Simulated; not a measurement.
# Decaying states in the gap of WSe2F2, part 2 of 2

A new crystal, WSe2F2: structure, gap and complex bands. It is built by putting Se for O in the WO2F2 structure of space group Cmcm, with the volume rescaled by atomic radii. The parent structure comes from the Materials Project.

r2SCAN DFT, plane waves, PAW files (the session's first sound run).

So far, gap on the k-mesh (eV): step 3 (band edges, r2SCAN) 1.60; step 5 (PBE, cutoff 420 eV) 1.41.

The structure was built from a prototype and need not be the compound's stable phase.

### 6. Complex bands at another level, cutoff 420 eV

This step: PBE DFT, plane waves, PAW files; complex bands by layer matching along the plane's normal.

The complex bands at that level, over its own gap, at (0, 0) and (-0.5, -0.5).

input.yaml

```yaml
crystal:
  lattice:
    - [5.86847572, 0.0, 0.0]
    - [-1.099571676, 5.764542428, 0.0]
    - [0.0, 0.0, 8.1535464]
  atoms:
    - { symbol: W, position: [0.6547941643, 0.3452058357, 0.25] }
    - { symbol: W, position: [0.3452058357, 0.6547941643, 0.75] }
    - { symbol: Se, position: [0.7331183322, 0.7524055594, 0.75] }
    - { symbol: Se, position: [0.7524055594, 0.7331183322, 0.25] }
    - { symbol: Se, position: [0.2475944406, 0.2668816678, 0.75] }
    - { symbol: Se, position: [0.2668816678, 0.2475944406, 0.25] }
    - { symbol: F, position: [0.7558450653, 0.2441549347, 0.0540252488] }
    - { symbol: F, position: [0.7558450653, 0.2441549347, 0.4459747512] }
    - { symbol: F, position: [0.2441549347, 0.7558450653, 0.5540252488] }
    - { symbol: F, position: [0.2441549347, 0.7558450653, 0.9459747512] }
kpoints:
  mp_grid: { grid: [4, 4, 4] }
scf:
  occupations: { method: fixed }
hamiltonian:
  xc: pbe
output:
  eigenvalues: true
  transmission:
    leads: [[0, 0]]
    kpoints: [[0.0, 0.0], [-0.5, -0.5]]
    e_range: [-1.0, 2.41]
    de: 0.07
```

Launch:

```bash
$ dft run input.yaml --threads 2 --pin off --max-ram 4096MiB --backend cpu --events-out ev --progress --plain --runs-dir out
```

Run time: 1.8 min. Hardware: 2 threads of Arm Neoverse V2, shared host; peak memory 1.2 GiB.

This step gave:

```yaml
free_energy: -45880.6871 eV
level_to_which_the_leads_are_filled: 0.7044 eV from the Fermi level
decay_constant_at_the_filling_level_zone_centre: 0.3609 Å⁻¹
decay_constant_at_the_filling_level_slowest_listed_point: 0.3609 Å⁻¹
```

K parallel (0, 0); values up to 1.5 1/Å, a degenerate pair printed once or twice; energies at which all values exceed this have no row. The Im kz of the slowest decaying states by energy, zero at the highest filled level on the SCF mesh:

```
energy (eV)  decay 1 (Å⁻¹)  decay 2 (Å⁻¹)  decay 3 (Å⁻¹)  decay 4 (Å⁻¹)
    -1.0000          0.111          0.604          0.706          0.860
    -0.7200          0.171          0.292          0.345          0.569
    -0.5100          0.233          0.349          0.595          0.676
    -0.2300          0.285          0.413          0.699          0.705
    -0.0200          0.312          0.454          0.691          0.752
     0.2600          0.337          0.504          0.676          0.772
     0.4700          0.351          0.541          0.662          0.777
     0.7500          0.363          0.600          0.639          0.769
     1.0300          0.369          0.611          0.711          0.720
     1.2400          0.370          0.586          0.658          0.735
     1.5200          0.363          0.528          0.678          0.776
     1.7300          0.227          0.346          0.495          0.498
     2.0100          0.329          0.430          0.833          0.833
     2.2200          0.357          0.412          0.774          0.839
```

K parallel (-0.5, -0.5); values up to 1.5 1/Å, a degenerate pair printed once or twice; energies at which all values exceed this have no row. Im kz of the slowest decaying states against energy, zero at the highest filled level on the SCF mesh:

```
energy (eV)  decay 1 (Å⁻¹)  decay 2 (Å⁻¹)  decay 3 (Å⁻¹)  decay 4 (Å⁻¹)
    -1.0000          0.179          0.723          0.829          0.924
    -0.7200          0.355          0.766          0.796          0.904
    -0.5100          0.170          0.423          0.704          0.883
    -0.2300          0.249          0.427          0.470          0.705
    -0.0200          0.287          0.453          0.748          0.810
     0.2600          0.324          0.502          0.753          0.780
     0.4700          0.345          0.560          0.740          0.758
     0.7500          0.366          0.609          0.703          0.725
     1.0300          0.382          0.637          0.649          0.679
     1.2400          0.390          0.478          0.557          0.679
     1.5200         0.0134          0.389          0.389          0.714
     1.7300          0.158          0.409          0.588          0.760
     2.0100          0.409          0.594          0.800          0.968
     2.2200          0.409          0.565          0.823          0.958
```

At the listed wavevectors the last open channel is at -0.02 eV and the next at +1.45 eV on the grid. At +0.68 eV, the grid energy nearest the filling level (the middle of the gap on the SCF mesh), the slowest state at the listed wavevectors decays with κ = 0.361 Å⁻¹, its amplitude falling by e over 2.8 Å; the first such run, plane (001), gave 0.374 Å⁻¹ over as many of its listed wavevectors.

### 7. A repeat with changed settings: output.transmission.temperature = 200.0

This step: r2SCAN DFT, plane waves, PAW files; complex bands by layer matching along the plane's normal; changed: output.transmission.temperature = 200.0.

This run repeats an earlier one, its twin (the complex run, plane (001)), with one setting changed (output.transmission.temperature; files written aside). It is meant to test how the leads' temperature enters. Where the input is shown as a difference, that is against the step before, not the twin.

Edit input.yaml of step 6 so:

```diff
@@ -21,3 +21,3 @@
 hamiltonian:
-  xc: pbe
+  xc: r2scan
 output:
@@ -26,4 +26,5 @@
     leads: [[0, 0]]
-    kpoints: [[0.0, 0.0], [-0.5, -0.5]]
-    e_range: [-1.0, 2.41]
+    kpoints: [[0.0, 0.0], [-0.5, -0.5], [0.5, 0.0]]
+    e_range: [-1.0, 2.6]
     de: 0.07
+    temperature: 200.0
```

Elapsed: 4.1 min, on 2 threads; peak memory 1.9 GiB.

This step gave:

- free energy: -45947.9756 eV
- Fermi energy: 3.120 eV
- gap on the k-mesh: 1.598 eV
- level to which the leads are filled: 0.7992 eV from the Fermi level
- decay constant at the filling level, zone centre: 0.3744 Å⁻¹
- decay constant at the filling level, slowest listed point: 0.3744 Å⁻¹

K parallel (0, 0); values up to 1.5 1/Å, a degenerate pair printed once or twice; energies at which all values exceed this have no row. The Im kz of the slowest decaying states by energy, zero at the highest filled level on the SCF mesh:

| energy (eV) | decay 1 (Å⁻¹) | decay 2 (Å⁻¹) | decay 3 (Å⁻¹) | decay 4 (Å⁻¹) |
| --- | --- | --- | --- | --- |
| -1.00 | 0.136 | 0.605 | 0.711 | 0.875 |
| -0.79 | 0.147 | 0.296 | 0.469 | 0.715 |
| -0.65 | 0.199 | 0.315 | 0.513 | 0.628 |
| -0.44 | 0.252 | 0.368 | 0.653 | 0.702 |
| -0.30 | 0.278 | 0.399 | 0.703 | 0.711 |
| -0.09 | 0.308 | 0.440 | 0.705 | 0.755 |
| -0.02 | 0.316 | 0.452 | 0.702 | 0.765 |
| 0.05 | 0.324 | 0.464 | 0.700 | 0.770 |
| 0.26 | 0.343 | 0.499 | 0.690 | 0.783 |
| 0.40 | 0.353 | 0.522 | 0.683 | 0.789 |
| 0.61 | 0.365 | 0.557 | 0.670 | 0.792 |
| 0.82 | 0.374 | 0.597 | 0.654 | 0.788 |
| 0.96 | 0.379 | 0.630 | 0.642 | 0.780 |
| 1.17 | 0.383 | 0.623 | 0.725 | 0.745 |
| 1.31 | 0.383 | 0.608 | 0.709 | 0.740 |
| 1.52 | 0.382 | 0.585 | 0.631 | 0.766 |
| 1.66 | 0.378 | 0.561 | 0.711 | 0.786 |
| 1.87 | 0.360 | 0.366 | 0.521 | 0.539 |
| 2.01 | 0.346 | 0.393 | 0.495 | 0.831 |
| 2.22 | 0.342 | 0.446 | 0.845 | 0.859 |
| 2.36 | 0.404 | 0.405 | 0.826 | 0.849 |
| 2.57 | 0.324 | 0.397 | 0.497 | 0.761 |

K parallel (-0.5, -0.5); values up to 1.5 1/Å, a degenerate pair printed once or twice; energies at which all values exceed this have no row. The Im kz of the slowest decaying states by energy, zero at the highest filled level on the SCF mesh:

```csv
energy (eV),decay 1 (Å⁻¹),decay 2 (Å⁻¹),decay 3 (Å⁻¹),decay 4 (Å⁻¹)
-1.000,0.201,0.736,0.836,0.943
-0.790,0.328,0.782,0.791,0.930
-0.580,0.146,0.402,0.735,0.845
-0.370,0.219,0.448,0.659,0.893
-0.230,0.252,0.417,0.465,0.736
-0.020,0.290,0.451,0.772,0.840
0.190,0.318,0.471,0.780,0.815
0.400,0.341,0.542,0.774,0.794
0.610,0.360,0.586,0.757,0.772
0.820,0.375,0.617,0.731,0.748
1.030,0.387,0.644,0.691,0.720
1.170,0.393,0.655,0.661,0.697
1.380,0.401,0.538,0.580,0.689
1.590,0.121,0.407,0.473,0.720
1.800,0.316,0.437,0.541,0.568
2.010,0.419,0.628,0.784,0.921
2.220,0.420,0.622,0.810,0.979
2.430,0.421,0.593,0.830,0.967
```

K parallel (0.5, 0); values up to 1.5 1/Å, a degenerate pair printed once or twice; energies at which all values exceed this have no row. The Im kz of the slowest decaying states by energy, zero at the highest filled level on the SCF mesh:

```
energy (eV)  decay 1 (Å⁻¹)  decay 2 (Å⁻¹)  decay 3 (Å⁻¹)  decay 4 (Å⁻¹)
      -1.00          0.181          0.666          0.702          0.756
      -0.79          0.289          0.691          0.822           1.07
      -0.65          0.139          0.259          0.331          0.704
      -0.44          0.220          0.404          0.483          0.719
      -0.30          0.255          0.435          0.552          0.727
      -0.09          0.295          0.480          0.614          0.735
      -0.02          0.306          0.494          0.629          0.737
       0.05          0.316          0.509          0.642          0.739
       0.26          0.341          0.552          0.671          0.741
       0.40          0.355          0.585          0.683          0.739
       0.61          0.373          0.647          0.695          0.725
       0.82          0.386          0.703          0.716          0.836
       0.96          0.394          0.710          0.752          0.756
       1.17          0.403          0.702          0.779          0.793
       1.31          0.409          0.669          0.683          0.791
       1.52          0.424          0.506          0.648          0.808
       1.66          0.409          0.616          0.815          0.891
       1.87          0.179          0.391          0.473          0.613
       2.01          0.289          0.388          0.601          0.798
       2.22          0.191          0.332          0.572          0.752
       2.36          0.405          0.546          0.722          0.887
       2.57          0.102          0.408          0.495          0.516
```

The temperature enters the conductance and not T(E) itself. No conductance was computed here for it to change.

### 8. Outcome

```json
{"band gap": "1.60 eV", "least decay constant at mid-gap, normal to (001)": "0.374 Å⁻¹", "least decay constant, PBE": "0.361 Å⁻¹"}
```

With r2SCAN, the slowest decay at the wavevectors tried is κ = 0.374 Å⁻¹, normal to (001). Through such a film the transmission near mid-gap falls as exp(−2κd), a factor of ten every 3.1 Å. A free electron under a barrier of half the gap would need a mass of 0.67 mₑ to decay at this rate. With PBE the gap goes from 1.60 to 1.41 eV and the decay constant, over the first 2 listed wavevectors, from 0.374 to 0.361 Å⁻¹. The compound is made up by substitution; its stability against other phases and against distortions of the cell's symmetry was not tested. r2SCAN still narrows gaps, if less than LDA and GGA do, so real decay constants are likely larger.

[Logs are printed without paths, hosts, clocks, repeated set-up lines and the standing remarks that a program may print on its own settings, such as how far it seeks lower states.]

[Hosts, paths, dates, database ids (printed as entryN), source tags and the programs' standing remarks are cut or masked in the printed files.]

[New means built here by substitution; the compound itself may be known and measured.]
